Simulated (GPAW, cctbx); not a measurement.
# Bonding in TiB as X-rays see it

Aim: compute the bonding part of the density of TiB, find which reflections carry it, and see how it biases an ordinary refinement.

The structure was built from the zinc-blende structure type, with a starting volume within about 10 % of a database entry's, and then relaxed; it need not be the stable form. All numbers below are calculated.

## 1. Relax the structure

The density hangs on the geometry, so cell and atoms are relaxed first, with the symmetry held. The cutoff is set higher than for the density because stress converges slowly with plane waves.

Settings: GPAW 26.7.0, PBE, 670 eV, 7×7×7 k-points, Fermi–Dirac width 0.1 eV, BFGS to 0.03 eV/Å.

```text
cell
1.0
     0.000000000    2.177915134    2.177915134
     2.177915134    0.000000000    2.177915134
     2.177915134    2.177915134    0.000000000
Ti B
1 1
Direct
0.000000000 0.000000000 0.000000000
0.750000000 0.750000000 0.750000000
```

```console
$ OMP_NUM_THREADS=1 mpirun -n 4 gpaw python run.py > gpaw.log
```

```text
BFGS:    0      -10.136106        5.086817
BFGS:    1      -11.068087        3.384550
BFGS:    2      -11.936016        0.642738
BFGS:    3      -11.980163        0.116455
BFGS:    4      -11.982803        0.005471
cell  3.5050 3.5050 3.5050  60.00 60.00 60.00
volume 30.448 A^3, largest force 0.000 eV/A, largest stress 0.06 GPa
```

The cell moved far, while the k-mesh and basis were chosen for the start, so the final shape may be somewhat biased.

After 4 steps the volume has changed by +47.4 % and the energy by -1.847 eV; the largest stress left is 0.06 GPa. It took 11 s on 4 cores of Arm Neoverse V2 (shared host), peak memory 0.71 GiB.

Relaxed structure: F-43m (no. 216), a = 4.9569 Å, b = 4.9569 Å, c = 4.9569 Å, α = 90.00°, β = 90.00°, γ = 90.00°.

```csv
atom,mult.,x,y,z
Ti1,4,0,0,0
B1,4,1/4,3/4,3/4
```

## 2. Density and charge transfer

X-rays see the whole electron density, so the PAW density is rebuilt with its core regions. Subtracting spherical free atoms from the same code cancels the cores and leaves the deformation density Δρ, the part due to bonding.

Settings: PBE, 550 eV, 8×8×8 k-points, Fermi–Dirac width 0.1 eV; primitive cell of 2 atoms.

```console
$ OMP_NUM_THREADS=1 mpirun -n 4 gpaw python run.py > gpaw.log
```

```text
|iter:   1|       0s |  -13.315915 | -0.66 |       |
|iter:   2|       1s |  -12.844091 | -1.81 | -0.82 |
|iter:   3|       1s |  -11.939058 | -0.79 | -0.89 |
...
|iter:   7|       1s |  -11.924792c| -4.88 | -3.06 |
|iter:   8|       2s |  -11.924793c| -6.70 | -3.99 |
|iter:   9|       2s |  -11.924793c| -7.69c| -4.47c|
```

```text
grid (40, 40, 40)  electrons 27.000  moved by bonding 0.547 e
deformation density beyond 0.5 A of the nuclei: max 0.340, min -0.284 e/A^3
atom        x       y       z   Voronoi charge  moment
Ti1    0.0000  0.0000  0.0000      0.333       0.00
B 2    0.2500  0.2500  0.2500     -0.333       0.00
mean inner potential of superposed free atoms 17.638 V
total magnetic moment 0.000 muB
```

Deformation density in a plane through the shortest contact of the Ti atom at the origin, in 0.01 e/Å³ (clipped at ±99); x from -1.6 to 3.7 Å, y from 2.4 down to -2.4 Å:

```text
  8   7   .   .   6   3   0  -2  -2  -2  -2  -2  -2  -3  -3  -2
 12   9   .   .   5   2   0  -1  -2  -2  -2  -2  -2  -2  -2  -2
  8   7   9  10   7   3   0  -2  -2  -2  -1  -1  -2  -2  -2  -2
  3   5   8  11  10   3  -3  -3  -1   0   1   1   1   0  -2  -2
  0   1   4   8   8  -5  -8  -3   1   3   3   5   5   2  -1  -2
 -2  -3  -2   2   .   . -12   3   8   7   .   .   6   3   0  -2
 -3  -4  -1  28   .   .  -2  10  12   9   .   .   5   3   0  -1
 -3  -4  -5 -11   .   .   2   5   8   7   .   .   7   3   0  -2
 -2  -3  -5  -8  -7   1  -3  -1   3   5   8  11  10   3  -2  -3
 -2  -2  -3  -4  -4  -4  -4  -2   0   1   4   8   8  -4  -8  -3
 -2  -2  -2  -2  -2  -3  -3  -2  -2  -3  -2   1  -9 -30 -13   2
 -2  -2  -2  -2  -2  -2  -2  -2  -3  -4  -2  27   .   .  -3   9
 -2  -2  -2  -1  -2  -2  -2  -2  -3  -4  -4  -9   .   .   2   5
```

Atoms in or within 0.15 Å of the plane: Ti (2.9, -2.0), Ti (0.0, 0.0), B (2.1, 0.0), B (-0.7, 2.0) Å. Dots mark points within about 0.45 Å of a nucleus; large values next to them are atomic features.

B gains most (-0.33 e) and Ti loses most (+0.33 e), as electronegativity suggests. Such charges fall far short of formal ones, since overlapping free atoms already put density on their neighbours. Along the shortest contact from the Ti atom at the map's origin, Ti–B at 2.15 Å, Δρ is +0.12 e/Å³ at the midpoint and highest, +0.12, 1.26 Å from Ti (points within 0.5 Å of a nucleus left out): a bond charge, the mark of covalency, pulled towards B. Point values carry grid noise of about 0.01 e/Å³. The run needed 9 iterations, 5 s.

## 3. Structure factors

The Fourier components of Δρ, added to those of the free atoms, give the static X-ray structure factors; the Mott–Bethe relation turns them into the Fourier components V of the potential that fast electrons feel.

```text
static structure factors of the conventional cell: F in electrons, V (Mott-Bethe) in volts
   h  k  l      d  |F| table  |F| free   |F| DFT   change   |V| free  |V| DFT  change %
   1  1  1  2.8619    68.381    68.209    68.335    0.126     6.886    6.790     -1.4
   0  2  0  2.4785    53.247    52.999    52.054   -0.945     3.468    3.686      6.3
   0  2  2  1.7525    62.556    62.490    62.480   -0.009     5.260    5.261      0.0
   1  3  1  1.4946    49.838    49.830    49.616   -0.214     3.423    3.443      0.6
   2  2  2  1.4309    40.666    40.662    40.960    0.298     2.107    2.084     -1.1
   0  4  0  1.2392    49.828    49.895    49.471   -0.424     3.358    3.383      0.7
   1  3  3  1.1372    40.901    40.996    41.126    0.130     2.405    2.399     -0.2
   0  4  2  1.1084    33.216    33.335    33.234   -0.101     1.603    1.607      0.3
   2  4  2  1.0118    43.041    43.133    43.177    0.043     2.499    2.498     -0.1
   3  3  3  0.9540    35.790    35.891    36.053    0.162     1.865    1.859     -0.3
   1  5  1  0.9540    35.790    35.891    35.659   -0.232     1.865    1.873      0.4
```

The largest X-ray change is -0.94 e on 020, 1.8 % of |F|. For electrons V goes as (Z − F)/g², so a change of F counts against Z − F, which is small at low angle and wherever the atoms' terms cancel: |V| of 020 moves by +6.3 % (3.47 to 3.69 V) against -1.8 % in |F|. The last three rows change by 0.23 e or less, against 0.94 e at the top: the effect is concentrated at low angle. The tabulated Hartree–Fock atoms differ from the free DFT atoms by up to 0.25 e, so the choice of reference atom matters too.

## 4. Which functional?

The same geometry is run with other functionals, to see whether the bonding signal is larger than the spread between approximations. Free atoms are LDA for LDA and PBE otherwise; meta-GGAs and hybrids keep PBE cores. Any other changed setting is in the row's label.

```csv
run,ΔF 020 (e),ΔF 040 (e),ΔF 222 (e),q(B) (e),moved (e),time
PBE,-0.945,-0.424,+0.298,-0.333,0.547,5 s
LDA,-0.923,-0.421,+0.262,-0.319,0.534,4.8 s
RPBE,-0.942,-0.434,+0.329,-0.341,0.554,5.1 s
r2SCAN,-1.009,-0.502,+0.357,-0.368,0.593,7.8 s
PBE 300 eV,-0.942,-0.442,+0.312,-0.330,0.544,3.9 s
PBE 750 eV,-0.945,-0.425,+0.298,-0.333,0.548,6.9 s
PBE 3×3×3,-1.032,-0.407,+0.317,-0.341,0.539,3.9 s
PBE 2×2×2 (unsound),-0.901,-0.403,+0.309,-0.312,0.522,3.8 s
```

At the base's settings ΔF(020) spans -1.009 to -0.923 e, a spread of 9 % of the PBE value; over the three listed reflections the spread is at most 32 %, so the sign holds and the size hangs on the functional. The run marked unsound (k-mesh far too coarse) misses ΔF(020) by 0.044 e. Times are from shared hosts.

## 5. What a spherical-atom refinement makes of it

Routine crystallography fits spherical atoms. To see the bias, intensities are simulated from tabulated atoms plus the DFT change ΔF, so that bonding alone can misfit (964 reflections of the full sphere, merged to the counts below, to 0.5 Å, 0.5 % proportional noise plus counting noise, assumed isotropic U as listed, Δρ smeared by the mean U) and refined with cctbx over different ranges.

| range | data | R1 | GooF | U Ti1 (true 0.0059) | U B1 (true 0.0086) | largest shift (Å) | Δρ max, min (e/Å³) |
| --- | --- | --- | --- | --- | --- | --- | --- |
| all data | 70 | 0.0037 | 2.54 | 0.0059 | 0.0086 | 0.0000 | 0.11, -0.18 |
| low resolution, d > 0.84 | 19 | 0.0049 | 4.10 | 0.0058 | 0.0081 | 0.0000 | 0.06, -0.08 |
| high order, d < 0.75 | 43 | 0.0026 | 1.59 | 0.0058 | 0.0086 | 0.0000 | 0.07, -0.12 |
| occupancies free, d > 0.7 | 31 | 0.0043 | 3.09 | 0.0058 | 0.0102 | 0.0000 | 0.07, -0.10 |

With all data GooF is 2.54, so the misfit of spherical atoms stands above the noise; the top residual peak lies 0.58 Å from Ti and 1.56 Å from B. No U is off by more than 3 s.u. at low resolution. Symmetry fixes every coordinate, so the shifts are zero by construction. With Ti1 held at 1 and the scale free, the other occupancies refine to B1 1.042(0.016), within three s.u. of full.

## 6. Answer

Bonding moves 0.55 e in the primitive cell of TiB and changes the structure factors of the conventional cell in the table above by at most 0.94 e (020, 1.8 %). The shortest bond, Ti–B, has Δρ = +0.12 e/Å³ at its midpoint, a covalent bond charge. At the base's settings ΔF(020) spans -1.009 to -0.923 e, a spread of 9 % of the PBE value; over the three listed reflections the spread is at most 32 %, so the sign holds and the size hangs on the functional. With all data GooF is 2.54, so the misfit of spherical atoms stands above the noise. Limits: static density, frozen cores, no spin–orbit coupling.

[Outputs are excerpts: Python notices, other lines and further rows are left out; steps that failed or that the build refused (PBEsol, TPSS) are not shown.]

[Logs are printed without paths, hosts, clocks, repeated set-up lines and the standing remarks that a program may print on its own settings, such as how far it seeks lower states.]
